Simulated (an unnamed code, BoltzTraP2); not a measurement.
# CdBr2 (invented, fluorite type): deformation potentials from strained cells

Aim: how do the band edges of CdBr2 (invented, fluorite type) move and split under small strains? The cell was relaxed beforehand at this level; its volume lies 0.9 % over that of the starting entry.

Main program and level: unnamed code; DFT PBE, scalar-relativistic, plane waves, PAW.

### Step 1. Set-up

Symmetry: Fm-3m, No. 225, cubic system. The conventional cell has a = 7.011 Å, b = 7.011 Å, c = 7.011 Å, α = 90.00°, β = 90.00°, γ = 90.00°. Nearest to Cd lie 8 Br at 3.04 Å. Nearest to Br lie 4 Cd at 3.04 Å. Farther neighbours and most contacts between anions are not listed.

### Step 2. Tight relaxation

The runs that follow take small differences, which need a base closer to rest than an ordinary relaxation gives.

Input file input.yaml:

```yaml
crystal:
  lattice:
    - [0.0, 3.5056831639, 3.5056831639]
    - [3.5056831639, 0.0, 3.5056831639]
    - [3.5056831639, 3.5056831639, 0.0]
  atoms:
    - { symbol: Cd, position: [0.0, 0.0, 0.0] }
    - { symbol: Br, position: [0.25, 0.25, 0.25] }
    - { symbol: Br, position: [0.75, 0.75, 0.75] }
kpoints:
  mp_grid: { grid: [10, 10, 10] }
hamiltonian:
  xc: pbe
scf:
  occupations: { method: gaussian, width: 0.01 }
output:
  forces: true
  stress: true
  eigenvalues: true
relax:
  adjacent_minimum: "off"
  f_tol: 0.001
  max_steps: 60
  cell: { stress_tol: 0.01 }
```

Command:

```console
dft run input.yaml --threads 2 --pin off --max-ram 5120MiB --backend cpu --events-out ev --progress --plain --runs-dir out
```

Numbers of over 12 decimals in the logs are rounded to 6 here.

What it wrote:

```text
Engine: dft, aarch64-unknown-linux-gnu
Pseudopotentials: kind: paw
Pseudopotential: Cd, paw, valence charge 20, recommended cutoff 420 eV (normal), Cd.paw
Pseudopotential: Br, paw, valence charge 7, recommended cutoff 420 eV (normal), Br.paw
Functional definition: PBE
  parameter kappa = 0.804
  parameter beta = 0.066725
  exchange = pbe_x(kappa = kappa, mu = beta*pi^2/3)
[...]
F+E_penalty+E_count = -13822.56499080 eV   max|allowed force component| = 3.739e-17 eV/Å   (the final SCF, on the basis selected at the relaxed cell)
  cell:  # Å, volume = 86.1183 Å³
    - [0, 3.505003, 3.505003]
    - [3.505003, 0, 3.505003]
    - [3.505003, 3.505003, 0]
  atoms:
    - { symbol: Cd, position: [0, 0, 0] }
    - { symbol: Br, position: [0.250000, 0.250000, 0.250000] }
    - { symbol: Br, position: [0.750000, 0.750000, 0.750000] }
[key lines of the parts left out:]
SCF converged after 6 iterations
Free energy (F): -13822.564991 eV
Fermi energy:    5.200220 eV
P = ⅓ Tr σ = 0.0008 GPa (0.008 kbar)
```

The job ended after 8.6 s (2 threads of Arm Neoverse V1, shared host; peak memory 0.4 GiB; 17 s of CPU time).

Little changed from the start: no atom moved by 0.005 Å and no cell edge by 0.1 %.

Numbers from this step:

| Quantity | Value |
| --- | --- |
| free energy | -13822.5650 eV |
| pressure | 8.49e-4 GPa |
| energy per atom | -4607.5217 eV |
| volume per atom | 28.71 Å³ |
| VBM k | 0, -0.5, -0.5 |
| CBM k | 0, 0, 0 |
| gap on the ground-state mesh | 0.2441 eV |
| direct gap on the ground-state mesh | 1.112 eV |

### Step 3. Curvature at the band edges

Central differences along 13 directions give the curvature at each extremum. Two step lengths are used, which the caption names.

Input file input.yaml:

```yaml
crystal:
  lattice:
    - [0.0, 3.5050034035, 3.5050034035]
    - [3.5050034035, 0.0, 3.5050034035]
    - [3.5050034035, 3.5050034035, 0.0]
  atoms:
    - { symbol: Cd, position: [0.0, 0.0, 0.0] }
    - { symbol: Br, position: [0.25, 0.25, 0.25] }
    - { symbol: Br, position: [0.75, 0.75, 0.75] }
kpoints:
  mp_grid: { grid: [10, 10, 10] }
hamiltonian:
  xc: pbe
scf:
  occupations: { method: gaussian, width: 0.01 }
  n_extra_bands: 9
output:
  eigenvalues: true
  eigenstates:
    kpoints:
      - [0.0, 0.0, 0.0]
      - [0.0, 0.004462709, 0.004462709]
      - [0.004462709, 0.0, 0.004462709]
      - [0.004462709, 0.004462709, 0.0]
      - [0.003155612, 0.003155612, 0.006311224]
      - [-0.003155612, 0.003155612, 0.0]
      - [0.003155612, 0.006311224, 0.003155612]
      - [-0.003155612, 0.0, 0.003155612]
      [... 98 more points cut here ...]
checkpoint:
  read: start.run
  write: ck
  compress: false
  write_wavefunctions: false
  write_every: 100000
```

What it wrote:

```text
Warning: checkpoint.read: basis.xc_grid differs: saved 2, current 1 (points along each axis for each point of the dense box; where the key is left out runs that use forces, runs that use the stress, dielectric runs by a finite field, finite-displacement phonons, runs of phonons.displacement_patterns under a GGA or a meta-GGA, phonons by method: dfpt, dielectric runs by the response, runs on support functions, runs on [...]
[...]
--- Band table (eV; the first three rows and the last of 47) ---
  k-point 0: bands = [... 13 lower, 3.0247, 4.2097, 4.2097, 4.2097, 5.3221, 9.8550, 9.8550, 9.8550, ... 5 higher]
  k-point 1: bands = [... 13 lower, 3.0142, 3.7890, 4.1527, 4.1527, 5.8871, 9.8975, 9.9923, 9.9923, ... 5 higher]
  k-point 2: bands = [... 13 lower, 2.9913, 3.3422, 4.0035, 4.0035, 6.7292, 10.1584, 10.3829, 10.3829, ... 5 higher]
  k-point 46: bands = [... 13 lower, 2.6622, 3.5713, 4.9279, 5.0653, 7.4482, 11.4553, 11.6053, 12.3031, ... 5 higher]
[key lines of the parts left out:]
SCF converged after 2 iterations
Free energy (F): -13822.565097 eV
Fermi energy:    5.200239 eV
```

The job ended after 6.8 s (2 threads; peak memory 0.37 GiB; 13 s of CPU time).

Numbers from this step:

```
free energy                     : -13822.5651 eV
gap                             : 0.2442 eV
gap on the ground-state mesh    : 0.2442 eV
least direct gap at the extrema : 1.112 eV
```

Principal masses from central differences at 0.008 and 0.03 1/Å; none where several bands meet, where no mass tensor could be fitted or where the gap at the point is too small for a parabola. Band extrema:

```tsv
band	point	k1	k2	k3	valleys in the zone	degeneracy	E - E_VBM (eV)	direct gap there (eV)	m1 (m_e)	m2 (m_e)	m3 (m_e)	DOS mass of one valley (m_e)	conductivity mass (m_e)	non-parabolicity (1/eV)
conduction	Γ	0	0	0	1	1	0.2442	1.112	0.11	0.11	0.11	0.11	0.11	0.85
valence	X	0	-0.5	-0.5	3	1	0	1.874	0.441	21.7	21.7	5.91	1.27	-
```

The refined gap is 0.244 eV, within a few meV of the value on the ground-state mesh.

### Step 4. Strained cell: uniform, +0.5 %

Uniform scaling of the cell gives the volume potentials and the stiffness against it.

The cell differs from the one that the last finished run ended in (a 4.957 → 4.982 Å, b 4.957 → 4.982 Å, c 4.957 → 4.982 Å).

Input file input.yaml:

```yaml
crystal:
  lattice:
    - [0.0, 3.5225284205, 3.5225284205]
    - [3.5225284205, 0.0, 3.5225284205]
    - [3.5225284205, 3.5225284205, 0.0]
  atoms:
    - { symbol: Cd, position: [0.0, 0.0, 0.0] }
    - { symbol: Br, position: [0.25, 0.25, 0.25] }
    - { symbol: Br, position: [0.75, 0.75, 0.75] }
kpoints:
  mp_grid: { grid: [8, 8, 8] }
hamiltonian:
  xc: pbe
scf:
  occupations: { method: gaussian, width: 0.01 }
  n_extra_bands: 6
output:
  forces: true
  stress: true
  eigenvalues: true
  eigenstates:
    kpoints: [[0.0, 0.0, 0.0], [0.0, 0.5, 0.5], [0.5, 0.0, 0.5], [0.5, 0.5, 0.0]]
  write_potential: true
  volumetric_format: npy
```

What it wrote:

```text
[...]
Crystal: 3 atoms, lattice volume = 87.417 Å³
Basis set: ecut = 420 eV, 1687 PW (Γ), exchange–correlation on 72×72×72 points (8 copies of the dense FFT grid, shifted against one another)
Bands: 23, of which v1, the nominal top of the filled ones, is band 17 counted from 1 (16 counted from 0)
Symmetry: 48 space group operations
[...]
k-points: 29 of 512
[...]
k-point 0: bands = [... 13 lower, 2.8737, 4.0430, 4.0430, 4.0430, 5.0977, 9.6910, 9.6910, 9.6910, ... 2 higher]
  k-point 1: bands = [... 13 lower, 2.8599, 3.4878, 3.9574, 3.9574, 5.8738, 9.7629, 9.8995, 9.8995, ... 2 higher]
  k-point 2: bands = [... 13 lower, 2.8366, 3.0336, 3.7497, 3.7497, 6.8566, 10.2345, 10.4736, 10.4736, ... 2 higher]
  k-point 28: bands = [... 13 lower, 2.9518, 2.9518, 4.7431, 4.8701, 7.2842, 11.3288, 11.6503, 11.6503, ... 2 higher]
[key lines of the parts left out:]
SCF converged after 6 iterations
Free energy (F): -13822.562614 eV
Fermi energy:    4.993004 eV
P = ⅓ Tr σ = -0.5565 GPa (-5.565 kbar)
```

Run time: 2.6 s. Hardware: 2 threads; peak memory 0.36 GiB.

From the run's Fermi level; bands 1 to 17 are filled. Levels at the listed points:

```tsv
k1	k2	k3	band 15 (eV)	band 16 (eV)	band 17 (eV)	band 18 (eV)	band 19 (eV)	band 20 (eV)
0	0	0	-0.95	-0.95	-0.95	0.1047	4.698	4.698
0	0.5	0.5	-0.2632	-0.2632	-0.1053	1.76	5.002	7.791
0.5	0	0.5	-0.2632	-0.2632	-0.1053	1.76	5.002	7.791
0.5	0.5	0	-0.2632	-0.2632	-0.1053	1.76	5.002	7.791
```

The pressure is -0.56 GPa.

The run ends at a pressure of -0.56 GPa.

### Step 5. Strained cell: uniform, -0.5 %

The opposite sign, so that central differences cancel the even orders.

The cell differs from the one that the last finished run ended in (a 4.982 → 4.932 Å, b 4.982 → 4.932 Å, c 4.982 → 4.932 Å).

Changes to input.yaml since step 4:

```diff
@@ -2,5 +2,5 @@
   lattice:
-    - [0.0, 3.5225284205, 3.5225284205]
-    - [3.5225284205, 0.0, 3.5225284205]
-    - [3.5225284205, 3.5225284205, 0.0]
+    - [0.0, 3.4874783864, 3.4874783864]
+    - [3.4874783864, 0.0, 3.4874783864]
+    - [3.4874783864, 3.4874783864, 0.0]
   atoms:
```

What it wrote:

```text
[...]
Crystal: 3 atoms, lattice volume = 84.833 Å³
Basis set: ecut = 420 eV, 1639 PW (Γ), exchange–correlation on 72×72×72 points (8 copies of the dense FFT grid, shifted against one another)
Bands: 23, of which v1, the nominal top of the filled ones, is band 17 counted from 1 (16 counted from 0)
Symmetry: 48 space group operations
[...]
k-points: 29 of 512
[...]
k-point 0: bands = [... 13 lower, 3.1796, 4.3802, 4.3802, 4.3802, 5.5517, 10.0216, 10.0216, 10.0216, ... 2 higher]
  k-point 1: bands = [... 13 lower, 3.1619, 3.8288, 4.2908, 4.2908, 6.3331, 10.1067, 10.2390, 10.2390, ... 2 higher]
  k-point 2: bands = [... 13 lower, 3.1290, 3.3499, 4.0752, 4.0752, 7.3378, 10.6223, 10.8386, 10.8386, ... 2 higher]
  k-point 28: bands = [... 13 lower, 3.2434, 3.2434, 5.1189, 5.2624, 7.7367, 11.6575, 12.1274, 12.1274, ... 2 higher]
[key lines of the parts left out:]
SCF converged after 6 iterations
Free energy (F): -13822.562508 eV
Fermi energy:    5.412300 eV
P = ⅓ Tr σ = 0.6038 GPa (6.038 kbar)
```

It took 2.6 s on 2 threads; peak memory 0.36 GiB; 4.9 s of CPU time.

From the run's Fermi level; bands 1 to 17 are filled. Levels at the listed points:

```tsv
k1	k2	k3	band 15 (eV)	band 16 (eV)	band 17 (eV)	band 18 (eV)	band 19 (eV)	band 20 (eV)
0	0	0	-1.032	-1.032	-1.032	0.1394	4.609	4.609
0	0.5	0.5	-0.299	-0.299	-0.1397	1.74	5.022	7.811
0.5	0	0.5	-0.299	-0.299	-0.1397	1.74	5.022	7.811
0.5	0.5	0	-0.299	-0.299	-0.1397	1.74	5.022	7.811
```

The pressure is 0.60 GPa.

The run ends at a pressure of 0.60 GPa.

### Step 6. Strained cell: along z, +0.5 %

A stretch along z lowers the symmetry: it can split degenerate edges and shift valleys on the z axis against those on x and y.

The cell differs from the one that the last finished run ended in (a 4.932 → 4.969 Å, b 4.932 → 4.969 Å, c 4.932 → 4.957 Å).

Changes to input.yaml since step 5:

```diff
@@ -2,5 +2,5 @@
   lattice:
-    - [0.0, 3.4874783864, 3.4874783864]
-    - [3.4874783864, 0.0, 3.4874783864]
-    - [3.4874783864, 3.4874783864, 0.0]
+    - [0.0, 3.5050034035, 3.5225284205]
+    - [3.5050034035, 0.0, 3.5225284205]
+    - [3.5050034035, 3.5050034035, 0.0]
   atoms:
```

What it wrote:

```text
[...]
Crystal: 3 atoms, lattice volume = 86.549 Å³
Basis set: ecut = 420 eV, 1687 PW (Γ), exchange–correlation on 72×72×72 points (8 copies of the dense FFT grid, shifted against one another)
Bands: 23, of which v1, the nominal top of the filled ones, is band 17 counted from 1 (16 counted from 0)
Symmetry: 16 space group operations
[...]
k-points: 59 of 512
[...]
k-point 0: bands = [... 13 lower, 2.9924, 4.1169, 4.1726, 4.1726, 5.2466, 9.7994, 9.7994, 9.8017, ... 2 higher]
  k-point 1: bands = [... 13 lower, 2.9673, 3.5990, 4.0514, 4.0840, 6.0245, 9.8763, 10.0101, 10.0131, ... 2 higher]
  k-point 2: bands = [... 13 lower, 2.9361, 3.1372, 3.8451, 3.8689, 7.0148, 10.3620, 10.5908, 10.5976, ... 2 higher]
  k-point 58: bands = [... 13 lower, 1.7530, 4.8642, 4.8642, 4.9902, 6.9092, 10.1509, 12.9198, 13.3589, ... 2 higher]
[key lines of the parts left out:]
SCF converged after 6 iterations
Free energy (F): -13822.564281 eV
Fermi energy:    5.136718 eV
P = ⅓ Tr σ = -0.1891 GPa (-1.891 kbar)
```

Run time: 4.5 s. Hardware: 2 threads; peak memory 0.39 GiB; 8.8 s of CPU time.

From the run's Fermi level; bands 1 to 17 are filled. Levels at the listed points:

```tsv
k1	k2	k3	band 15 (eV)	band 16 (eV)	band 17 (eV)	band 18 (eV)	band 19 (eV)	band 20 (eV)
0	0	0	-1.02	-0.9642	-0.9642	0.1098	4.663	4.663
0	0.5	0.5	-0.3075	-0.2622	-0.1101	1.736	4.997	7.795
0.5	0	0.5	-0.3075	-0.2622	-0.1101	1.736	4.997	7.795
0.5	0.5	0	-0.2725	-0.2725	-0.1465	1.772	5.014	7.783
```

The run ends at a pressure of -0.19 GPa.

### Step 7. Strained cell: along z, -0.5 %

The same strain reversed: the difference of the two runs gives the linear term.

The cell differs from the one that the last finished run ended in (a 4.969 → 4.944 Å, b 4.969 → 4.944 Å, γ 59.8 → 60.2°).

Changes to input.yaml since step 6:

```diff
@@ -2,4 +2,4 @@
   lattice:
-    - [0.0, 3.5050034035, 3.5225284205]
-    - [3.5050034035, 0.0, 3.5225284205]
+    - [0.0, 3.5050034035, 3.4874783864]
+    - [3.5050034035, 0.0, 3.4874783864]
     - [3.5050034035, 3.5050034035, 0.0]
```

What it wrote:

```text
[...]
Crystal: 3 atoms, lattice volume = 85.688 Å³
Basis set: ecut = 420 eV, 1687 PW (Γ), exchange–correlation on 72×72×72 points (8 copies of the dense FFT grid, shifted against one another)
Bands: 23, of which v1, the nominal top of the filled ones, is band 17 counted from 1 (16 counted from 0)
Symmetry: 16 space group operations
[...]
k-points: 59 of 512
[...]
k-point 0: bands = [... 13 lower, 3.0854, 4.2474, 4.2474, 4.3044, 5.3978, 9.9090, 9.9110, 9.9110, ... 2 higher]
  k-point 1: bands = [... 13 lower, 3.0675, 3.7127, 4.1612, 4.1964, 6.1776, 9.9909, 10.1233, 10.1262, ... 2 higher]
  k-point 2: bands = [... 13 lower, 3.0336, 3.2427, 3.9531, 3.9779, 7.1752, 10.4912, 10.7126, 10.7191, ... 2 higher]
  k-point 58: bands = [... 13 lower, 1.8202, 4.9754, 4.9754, 5.1676, 6.9938, 10.2739, 13.0819, 13.5366, ... 2 higher]
[key lines of the parts left out:]
SCF converged after 6 iterations
Free energy (F): -13822.564261 eV
Fermi energy:    5.282686 eV
P = ⅓ Tr σ = 0.1974 GPa (1.974 kbar)
```

It took 4.5 s on 2 threads; peak memory 0.39 GiB; 8.8 s of CPU time.

From the run's Fermi level; bands 1 to 17 are filled. Levels at the listed points:

```tsv
k1	k2	k3	band 15 (eV)	band 16 (eV)	band 17 (eV)	band 18 (eV)	band 19 (eV)	band 20 (eV)
0	0	0	-1.035	-1.035	-0.9783	0.1151	4.626	4.628
0	0.5	0.5	-0.3179	-0.2715	-0.1524	1.748	5.008	7.787
0.5	0	0.5	-0.3179	-0.2715	-0.1524	1.748	5.008	7.787
0.5	0.5	0	-0.3073	-0.3073	-0.1151	1.711	4.991	7.799
```

The run ends at a pressure of 0.20 GPa.

(Continued in part 2 of 2.)

[Launcher and loader lines and one remark on files are left out of these logs.]

[Logs are printed without paths, hosts, clocks, repeated set-up lines and the standing remarks that a program may print on its own settings, such as how far it seeks lower states.]

[Hosts, paths, dates, database ids (printed as entryN), source tags and the programs' standing remarks are cut or masked in the printed files.]
